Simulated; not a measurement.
# Pt(111) / 1 layer Ru(0001) / Pt(111): resistance against film thickness

Wanted: interface resistance and thickness dependence for Pt(111) / 1 layer Ru(0001) / Pt(111).

Calculated with an electronic-structure code; plane-wave DFT, PBE, PAW files; ballistic transport by layer matching (Landauer), zero bias.

Report form: the programs' logs are mostly left out.

## Step 1: Starting point

The cell holds 9 atoms: 8 Pt and 1 Ru. Cell: a = 2.773 Å, b = 2.773 Å, c = 20.152 Å, α = 90.0°, β = 90.0°, γ = 120.0°. It derives from Pt and Ru. Regions: lead, 8 atoms (8 Pt); films, 1 atom (1 Ru). The structure is stacked along c, and the current runs across the ab planes.

## Step 2: With 1 layer

The film is laid into the lead at the lead's in-plane lattice, and the cell closes on the lead's own image. The mesh across the current, 30×30, is finer than the density's, because channels open and close sharply across the zone. Energies from -1 to 1 eV in steps of 0.036 eV cover the slope of the Fermi function at 300 K, so the program can form a conductance.

input.yaml

```yaml
crystal:
  lattice:
    - [2.7731313745, 0.0, 0.0]
    - [-1.3865656872, 2.4016022183, 0.0]
    - [0.0, 0.0, 20.1522662677]
  atoms:
    - { symbol: Pt, position: [0.0, 0.0, 0.0561786018] }
    - { symbol: Pt, position: [0.3333333333, 0.6666666667, 0.1685358055] }
    - { symbol: Pt, position: [0.6666666667, 0.3333333333, 0.2808930092] }
    - { symbol: Pt, position: [0.0, 0.0, 0.3932502129] }
    - { symbol: Ru, position: [0.3333333333, 0.6666666667, 0.5] }
    - { symbol: Pt, position: [0.6666666667, 0.3333333333, 0.6067497871] }
    - { symbol: Pt, position: [0.0, 0.0, 0.7191069908] }
    - { symbol: Pt, position: [0.3333333333, 0.6666666667, 0.8314641945] }
    - { symbol: Pt, position: [0.6666666667, 0.3333333333, 0.9438213982] }
kpoints:
  mp_grid: { grid: [15, 15, 2] }
hamiltonian:
  xc: pbe
scf:
  occupations: { method: fermi_dirac, width: 0.1 }
output:
  transmission: { leads: [[0, 1]], kmesh: [30, 30], e_range: [-1.0, 1.0], de: 0.036 }
  write_potential: true
  write_density: true
  volumetric_format: npy
  elf: true
```

The run is started by

```console
$ dft run input.yaml --threads 4 --pin off --max-ram 8192MiB --backend cpu --events-out ev --progress --plain --runs-dir out
```

Run time: 2.3 min. Hardware: 4 threads of Arm Neoverse V1, shared host; peak memory 0.83 GiB.

This step gave:

- free energy: -106062.8338 eV
- energy at zero smearing: -106062.6165 eV
- Fermi energy: 23.48 eV
- cell area: 6.660 Å²
- step of the lead's potential: 2 meV
- ballistic conductance of the lead: 2.03e15 S/m²
- estimated errors of the lead's conductance: 0, 2.9, 1.5 % (band edges, k-mesh, distance from neutral)
- lead conductance per cell: 1.742 G₀
- conductance of the junction: 1.10e15 S/m²
- junction conductance per cell: 0.9429 G₀
- estimated errors of the junction's conductance: 0.1, 0.1, 3.2, 1.4, 1 % (energy step, band edges, k-mesh, leads' steps, distance from neutral)
- area resistance that the stack adds (contact term taken off, spin by spin): 0.4183 fΩ m²

Per spin. The transmission, zone mean by energy, zero at the Fermi level:

| energy (eV) | transmission, zone mean |
| --- | --- |
| -1.000 | 0.953 |
| -0.928 | 0.918 |
| -0.856 | 0.949 |
| -0.784 | 0.961 |
| -0.712 | 0.982 |
| -0.676 | 0.973 |
| -0.604 | 1.01 |
| -0.532 | 1.05 |
| -0.460 | 1.08 |
| -0.388 | 1.06 |
| -0.316 | 1.08 |
| -0.244 | 1.07 |
| -0.208 | 1.09 |
| -0.172 | 1.09 |
| -0.100 | 1.06 |
| -0.028 | 0.958 |
| 0.008 | 0.946 |
| 0.080 | 0.855 |
| 0.152 | 0.772 |
| 0.224 | 0.712 |
| 0.296 | 0.668 |
| 0.368 | 0.689 |
| 0.440 | 0.598 |
| 0.512 | 0.532 |
| 0.584 | 0.582 |
| 0.656 | 0.617 |
| 0.692 | 0.616 |
| 0.764 | 0.616 |
| 0.836 | 0.626 |
| 0.908 | 0.620 |
| 0.980 | 0.637 |

Per spin. The open channels, zone mean, lead by energy, zero at the Fermi level:

| energy (eV) | open channels, zone mean, lead |
| --- | --- |
| -1.000 | 1.57 |
| -0.892 | 1.55 |
| -0.820 | 1.63 |
| -0.712 | 1.63 |
| -0.640 | 1.63 |
| -0.532 | 1.75 |
| -0.424 | 1.74 |
| -0.352 | 1.79 |
| -0.244 | 1.97 |
| -0.136 | 2.03 |
| -0.064 | 1.91 |
| 0.008 | 1.79 |
| 0.044 | 1.58 |
| 0.116 | 1.41 |
| 0.224 | 1.18 |
| 0.332 | 1.02 |
| 0.404 | 0.883 |
| 0.512 | 0.623 |
| 0.620 | 0.657 |
| 0.692 | 0.67 |
| 0.800 | 0.737 |
| 0.872 | 0.697 |
| 0.980 | 0.697 |

Transmission over k1 and k2. At 0.0080 eV from the Fermi level.

Ten even steps from '_' (0.00) to '@' (1.73), each cell a mean:
```
++####++++##%%%%%%%%%%##++==**%%**..==++--++##******::++++::
==++%%##++**##**++++++****++##@@**--++++==::==--====::--++++
****==%%##**##**======++****######--****--::::..______::::--
##%%++##********==::..::--++******##**####**##--..____--****
##%%%%********##++====----==**##****##**%%%%##**==..__--==##
##%%%%::++==--******++====++******====++--%%%%%%****::::****
##%%%%::++::..++******++====++****++--::----**%%%%**::----==
**%%##==++::..++==++++++====++++++++++==..--==**####++++++==
++**==##**++..++==========----==========++::==**##++++++====
==++==##****==**++++====----::::----==++++**++****##++++==--
++##@@%%******##****++++==--..__..--==++******##****##%%@@##
++++++**********++**++++==----::..::--==++++****++****##++**
==----++==**##**==--++==========----========++++::++**##==++
**++++++++####++++::::======++++==--==++++====++..--++++####
##------::**%%%%====::::==++****++====++****++++....++::%%%%
##**++::::**##%%%%**--==--==******++====++******::==++::@@%%
####++--__--++####%%##++**++**##**++====++++**##++****++%%%%
##**++==____::==####%%##**##******==::::..::==********##**%%
**----::______..==--==**++==##******++==--==++********##--**
++++==::::--==----::==++++==**%%##**##++------**##**##%%##++
==--++++::**++**##----++==::**@@**--++##%%%%%%%%##**==++@@##
++++--**++**########****++::**++**--****##%%%%%%%%##**++--**
```
Columns: k1 (b1) from -0.5 to 0.467; rows upwards: k2 (b2) from -0.5 to 0.467.

Open channels over k1 and k2. At 0.0080 eV from the Fermi level.

Ten even steps from '_' (0.00) to '@' (3.00), each cell a mean:
```
@@@@@@**++++####@@######++++@@@@@@**--++++++**@@****++++--++
**%%%%%%**++%%%%******%%++++%%@@%%**++++----**======++----++
****--@@##******++----******####@@==****++--**++____**++--**
****++**********==--------**********==##******==..____--****
****@@************--------==**********##%%****%%++::==--**%%
**@@@@--**--********--------********--**==%%@@##******++**##
****@@----------++****==----******----------####****==----**
****@@++++--------==****++--******----------++##%%****++--**
****--****--==--------++**********----------==****==++**====
%%%%==%%******==========**********==========************%%%%
++@@@@@@********************************************##@@@@@@
@@@@@@**%%********++++++++++**********++++++++++******@@++@@
**====**++==****==----------**********++--------====****--**
**++--****++@@**++----------******--****++----------****%%**
****----++****%%++----------******----++****==----------@@**
****++++++******@@##--++--++******------==****++++--++--@@%%
**@@**--++--**@@####%%##**********----------************@@##
******--____..++******%%++**********--------++**********##**
****==++==____++**==****++==%%******++++----++********%%--**
**++----++----==**----++++**##@@@@++++##======####++%%@@####
%%==--====****%%**======--**@@@@%%====%%%%%%@@%%%%====**@@@@
++@@++********##********++**@@++@@**********##**********##@@
```
Columns: k1 (b1) from -0.5 to 0.467; rows upwards: k2 (b2) from -0.5 to 0.467.

Electrostatic potential energy in the ca plane at fractional y = 0.667, with atoms of Pt and Ru within 0.2 Å of it. With pseudopotentials it is smooth inside the atoms' cores, unlike the true potential.

Ten even steps from '0' (-57 eV) to '9' (26 eV), each cell a mean:
```
66899999999866799866799999999866799876789999
66899999999866799866799999999866799876789999
78999867899877899987899877899977899987899976
99998422589999999999999621379999999999999742
99996200379999999999998300069999999999999510
99996200379999999999998300069999999999999510
99998412589999999999999621379999999999999731
78999766899988899987899876799988899987899976
```
Columns run along c (16.0 Å, from fractional 0.05 to 0.84 of the cell; values clipped at the 3rd and 97th percentile), rows up along a (2.8 Å). Atoms in or near the plane, at fractional coordinates: Pt at (0.17, 0.33), Ru at (0.50, 0.33), Pt at (0.83, 0.33).

Valence density in the ca plane at fractional y = 0.667, with atoms of Pt and Ru within 0.2 Å of it. It is the smooth field of the valence electrons, not physical close to the nuclei.

Ten steps, logarithmic in the rise over the least value, from '0' (0 e/Å³) to '9' (11 e/Å³), each cell a mean:
```
65321222212456432356532122212456432356531123
65321222212466432356531122212456532356531123
44322455422345321344422355422345421244422345
32224788632233210123223578742233210123222478
11125899852111100011113799862111100011113699
11125899852111100011113799862111100011113699
32224788742222210123223688742222210123222578
44322465422344321244422355422344321244422356
```
Columns run along c (16.0 Å, from fractional 0.05 to 0.84 of the cell), rows up along a (2.8 Å). Atoms in or near the plane, at fractional coordinates: Pt at (0.17, 0.33), Ru at (0.50, 0.33), Pt at (0.83, 0.33).

ELF in the ca plane at fractional y = 0.667, with atoms of Pt and Ru within 0.2 Å of it. It is the smooth field of the valence electrons, not physical close to the nuclei.

Ten even steps from '0' (0.14) to '9' (0.68), each cell a mean:
```
55311222111355322245422222222355322245421122
55311222211355322245422222222355322245421122
33222344322233321233322134312234311233321234
22223788622222110122221589722222210122222378
22224999831221100012222875951221100012222599
12224999831221100012222875951221100012222599
22223798622222110122221589832222110122222479
33222355322233221233322245312233211233322245
```
Columns run along c (16.0 Å, from fractional 0.05 to 0.84 of the cell), rows up along a (2.8 Å). Atoms in or near the plane, at fractional coordinates: Pt at (0.17, 0.33), Ru at (0.50, 0.33), Pt at (0.83, 0.33).

The lead's potential steps by 2 meV from period to period, small in itself. The program estimates the junction's conductance to 3.2 % from the k-mesh, 1 % from the leads' distance from neutral and 1.4 % from their steps.

By hand: 1/G − 1/G_lead = 1/1.097 − 1/2.027 = 0.418 fΩ m² with G in 10¹⁵ S/m².

## Step 3: With 3 layers, k-mesh 15×15×1, film layers 3

The stack now holds 3 film layers; the k-mesh follows the cell, and the energies span -0.27 to 0.27 eV.

System of this step: Pt(111) / 3 layers Ru(0001) / Pt(111). The cell holds 11 atoms: 8 Pt and 3 Ru. Its edges and angles: a = 2.773 Å, b = 2.773 Å, c = 24.229 Å, α = 90.0°, β = 90.0°, γ = 120.0°. It derives from Pt and Ru. Regions: lead, 8 atoms (8 Pt); films, 3 atoms (3 Ru). The structure is stacked along c, and the current runs across the ab planes.

input.yaml

```yaml
crystal:
  lattice:
    - [2.7731313745, 0.0, 0.0]
    - [-1.3865656872, 2.4016022183, 0.0]
    - [0.0, 0.0, 24.2287622319]
  atoms:
    - { symbol: Pt, position: [0.0, 0.0, 0.0467265365] }
    - { symbol: Pt, position: [0.3333333333, 0.6666666667, 0.1401796095] }
    - { symbol: Pt, position: [0.6666666667, 0.3333333333, 0.2336326825] }
    - { symbol: Pt, position: [0.0, 0.0, 0.3270857555] }
    - { symbol: Ru, position: [0.3333333333, 0.6666666667, 0.4158748614] }
    - { symbol: Ru, position: [0.6666666667, 0.3333333333, 0.5] }
    - { symbol: Ru, position: [0.3333333333, 0.6666666667, 0.5841251386] }
    - { symbol: Pt, position: [0.6666666667, 0.3333333333, 0.6729142445] }
    - { symbol: Pt, position: [0.0, 0.0, 0.7663673175] }
    - { symbol: Pt, position: [0.3333333333, 0.6666666667, 0.8598203905] }
    - { symbol: Pt, position: [0.6666666667, 0.3333333333, 0.9532734635] }
kpoints:
  mp_grid: { grid: [15, 15, 1] }
hamiltonian:
  xc: pbe
scf:
  occupations: { method: fermi_dirac, width: 0.1 }
output:
  transmission:
    leads: [[0, 1]]
    kmesh: [30, 30]
    e_range: [-0.27, 0.27]
    de: 0.036
  write_potential: true
  write_density: true
  volumetric_format: npy
```

Elapsed: 80 s, on 4 threads; peak memory 0.86 GiB.

Numbers from this step:

```yaml
free_energy: -117820.1939 eV
energy_at_zero_smearing: -117819.9535 eV
fermi_energy: 23.50 eV
step_of_the_lead_s_potential: 5.5 meV
ballistic_conductance_of_the_lead: 2.01e15 S/m²
estimated_errors_of_the_lead_s_conductance: 0, 2.9, 2 % (band edges, k-mesh, distance from neutral)
lead_conductance_per_cell: 1.731 G₀
conductance_of_the_junction: 7.50e14 S/m²
junction_conductance_per_cell: 0.6443 G₀
estimated_errors_of_the_junction_s_conductance: 0.1, 1.4, 5, 4.6, 1.8 % (energy step, band edges, k-mesh, leads' steps, distance from neutral)
area_resistance_that_the_stack_adds_contact_term_taken_off_spin_by_spin: 0.8374 fΩ m²
```

Per spin. Transmission, zone mean against energy, zero at the Fermi level:

| energy (eV) | transmission, zone mean |
| --- | --- |
| -0.270 | 0.768 |
| -0.234 | 0.762 |
| -0.198 | 0.762 |
| -0.162 | 0.747 |
| -0.126 | 0.729 |
| -0.090 | 0.699 |
| -0.054 | 0.684 |
| -0.018 | 0.667 |
| 0.018 | 0.625 |
| 0.054 | 0.602 |
| 0.090 | 0.552 |
| 0.126 | 0.495 |
| 0.162 | 0.500 |
| 0.198 | 0.511 |
| 0.234 | 0.473 |
| 0.270 | 0.436 |

The conductance of the junction is 7.5e14 S/m², 32 % under the 1.1e15 S/m² of the last finished run.

## Step 4: With 5 layers, k-mesh 15×15×1, film layers 5

The stack now holds 5 film layers; the k-mesh follows the cell, and the energies span -0.27 to 0.27 eV.

System of this step: Pt(111) / 5 layers Ru(0001) / Pt(111). The cell holds 13 atoms: 8 Pt and 5 Ru. Its edges and angles: a = 2.773 Å, b = 2.773 Å, c = 28.305 Å, α = 90.0°, β = 90.0°, γ = 120.0°. It derives from Pt and Ru. Regions: lead, 8 atoms (8 Pt); films, 5 atoms (5 Ru). The structure is stacked along c, and the current runs across the ab planes.

input.yaml, the sections that differ from step 3:

```yaml
crystal:
  lattice:
    - [2.7731313745, 0.0, 0.0]
    - [-1.3865656872, 2.4016022183, 0.0]
    - [0.0, 0.0, 28.305258196]
  atoms:
    - { symbol: Pt, position: [0.0, 0.0, 0.0399970258] }
    - { symbol: Pt, position: [0.3333333333, 0.6666666667, 0.1199910775] }
    - { symbol: Pt, position: [0.6666666667, 0.3333333333, 0.1999851291] }
    - { symbol: Pt, position: [0.0, 0.0, 0.2799791807] }
    - { symbol: Ru, position: [0.3333333333, 0.6666666667, 0.3559809652] }
    - { symbol: Ru, position: [0.6666666667, 0.3333333333, 0.4279904826] }
    - { symbol: Ru, position: [0.3333333333, 0.6666666667, 0.5] }
    - { symbol: Ru, position: [0.6666666667, 0.3333333333, 0.5720095174] }
    - { symbol: Ru, position: [0.3333333333, 0.6666666667, 0.6440190348] }
    - { symbol: Pt, position: [0.6666666667, 0.3333333333, 0.7200208193] }
    - { symbol: Pt, position: [0.0, 0.0, 0.8000148709] }
    - { symbol: Pt, position: [0.3333333333, 0.6666666667, 0.8800089225] }
    - { symbol: Pt, position: [0.6666666667, 0.3333333333, 0.9600029742] }
# kpoints, hamiltonian, scf, output: as in step 3
```

Elapsed: 100 s, on 4 threads; peak memory 1.1 GiB; 5.7 min of CPU time.

Numbers from this step:

| Item | Value |
| --- | --- |
| free energy | -129577.4243 eV |
| energy at zero smearing | -129577.1458 eV |
| step of the lead's potential | 4.8 meV |
| ballistic conductance of the lead | 2.03e15 S/m² |
| estimated errors of the lead's conductance | 0, 2.9, 1.5 % (band edges, k-mesh, distance from neutral) |
| lead conductance per cell | 1.742 G₀ |
| conductance of the junction | 7.47e14 S/m² |
| junction conductance per cell | 0.6422 G₀ |
| estimated errors of the junction's conductance | 0.5, 1.4, 4.6, 5.2, 0.6 % (energy step, band edges, k-mesh, leads' steps, distance from neutral) |
| area resistance that the stack adds (contact term taken off, spin by spin) | 0.8450 fΩ m² |

Per spin. Table of transmission, zone mean by energy, zero at the Fermi level:

| energy (eV) | transmission, zone mean |
| --- | --- |
| -0.270 | 0.735 |
| -0.234 | 0.749 |
| -0.198 | 0.758 |
| -0.162 | 0.735 |
| -0.126 | 0.707 |
| -0.090 | 0.683 |
| -0.054 | 0.668 |
| -0.018 | 0.652 |
| 0.018 | 0.623 |
| 0.054 | 0.643 |
| 0.090 | 0.595 |
| 0.126 | 0.573 |
| 0.162 | 0.571 |
| 0.198 | 0.582 |
| 0.234 | 0.584 |
| 0.270 | 0.578 |

The conductance of the junction is 7.5e14 S/m², 0.32 % under the 7.5e14 S/m² of the last finished run, within the error estimates, leads' steps apart, of 5 and 4.6 %.

## Step 5: With 7 layers, k-mesh 15×15×1, film layers 7

The stack now holds 7 film layers; the k-mesh follows the cell, and the energies span -0.27 to 0.27 eV.

System of this step: Pt(111) / 7 layers Ru(0001) / Pt(111). The cell holds 15 atoms: 8 Pt and 7 Ru. Its edges and angles: a = 2.773 Å, b = 2.773 Å, c = 32.382 Å, α = 90.0°, β = 90.0°, γ = 120.0°. It derives from Pt and Ru. Regions: lead, 8 atoms (8 Pt); films, 7 atoms (7 Ru). The structure is stacked along c, and the current runs across the ab planes.

input.yaml

```yaml
crystal:
  lattice:
    - [2.7731313745, 0.0, 0.0]
    - [-1.3865656872, 2.4016022183, 0.0]
    - [0.0, 0.0, 32.3817541601]
  atoms:
    - { symbol: Pt, position: [0.0, 0.0, 0.0349618534] }
    - { symbol: Pt, position: [0.3333333333, 0.6666666667, 0.1048855603] }
    - { symbol: Pt, position: [0.6666666667, 0.3333333333, 0.1748092672] }
    - { symbol: Pt, position: [0.0, 0.0, 0.244732974] }
    - { symbol: Ru, position: [0.3333333333, 0.6666666667, 0.311166995] }
    - { symbol: Ru, position: [0.6666666667, 0.3333333333, 0.37411133] }
    - { symbol: Ru, position: [0.3333333333, 0.6666666667, 0.437055665] }
    - { symbol: Ru, position: [0.6666666667, 0.3333333333, 0.5] }
    - { symbol: Ru, position: [0.3333333333, 0.6666666667, 0.562944335] }
    - { symbol: Ru, position: [0.6666666667, 0.3333333333, 0.62588867] }
    - { symbol: Ru, position: [0.3333333333, 0.6666666667, 0.688833005] }
    - { symbol: Pt, position: [0.6666666667, 0.3333333333, 0.755267026] }
    - { symbol: Pt, position: [0.0, 0.0, 0.8251907328] }
    - { symbol: Pt, position: [0.3333333333, 0.6666666667, 0.8951144397] }
    - { symbol: Pt, position: [0.6666666667, 0.3333333333, 0.9650381466] }
kpoints:
  mp_grid: { grid: [15, 15, 1] }
hamiltonian:
  xc: pbe
scf:
  occupations: { method: fermi_dirac, width: 0.1 }
output:
  transmission:
    leads: [[0, 1]]
    kmesh: [30, 30]
    e_range: [-0.27, 0.27]
    de: 0.036
  write_potential: true
  write_density: true
  volumetric_format: npy
```

Wall time 2.1 min (4 threads); peak memory 1.3 GiB; 7.2 min of CPU time.

Numbers from this step:

```
free energy                                                                : -141334.6974 eV
energy at zero smearing                                                    : -141334.3907 eV
Fermi energy                                                               : 23.51 eV
step of the lead's potential                                               : 4 meV
ballistic conductance of the lead                                          : 2.02e15 S/m²
estimated errors of the lead's conductance                                 : 0, 2.9, 1.7 % (band edges, k-mesh, distance from neutral)
lead conductance per cell                                                  : 1.738 G₀
conductance of the junction                                                : 7.64e14 S/m²
junction conductance per cell                                              : 0.6570 G₀
estimated errors of the junction's conductance                             : 0.6, 1.9, 4, 4.3, 0.3 % (energy step, band edges, k-mesh, leads' steps, distance from neutral)
area resistance that the stack adds (contact term taken off, spin by spin) : 0.8139 fΩ m²
```

Per spin. Transmission, zone mean against energy, zero at the Fermi level:

| energy (eV) | transmission, zone mean |
| --- | --- |
| -0.270 | 0.678 |
| -0.234 | 0.693 |
| -0.198 | 0.701 |
| -0.162 | 0.708 |
| -0.126 | 0.698 |
| -0.090 | 0.659 |
| -0.054 | 0.665 |
| -0.018 | 0.658 |
| 0.018 | 0.639 |
| 0.054 | 0.657 |
| 0.090 | 0.620 |
| 0.126 | 0.587 |
| 0.162 | 0.502 |
| 0.198 | 0.511 |
| 0.234 | 0.472 |
| 0.270 | 0.437 |

The conductance of the junction is 7.6e14 S/m², 2.3 % over the 7.5e14 S/m² of the last finished run, within the error estimates, leads' steps apart, of 4.6 and 4 %.

(Part 1 of 2 ends here.)

[Logs are printed without paths, hosts, clocks, repeated set-up lines and the standing remarks that a program may print on its own settings, such as how far it seeks lower states.]

[Hosts, paths, dates, database ids (printed as entryN), source tags and the programs' standing remarks are cut or masked in the printed files.]
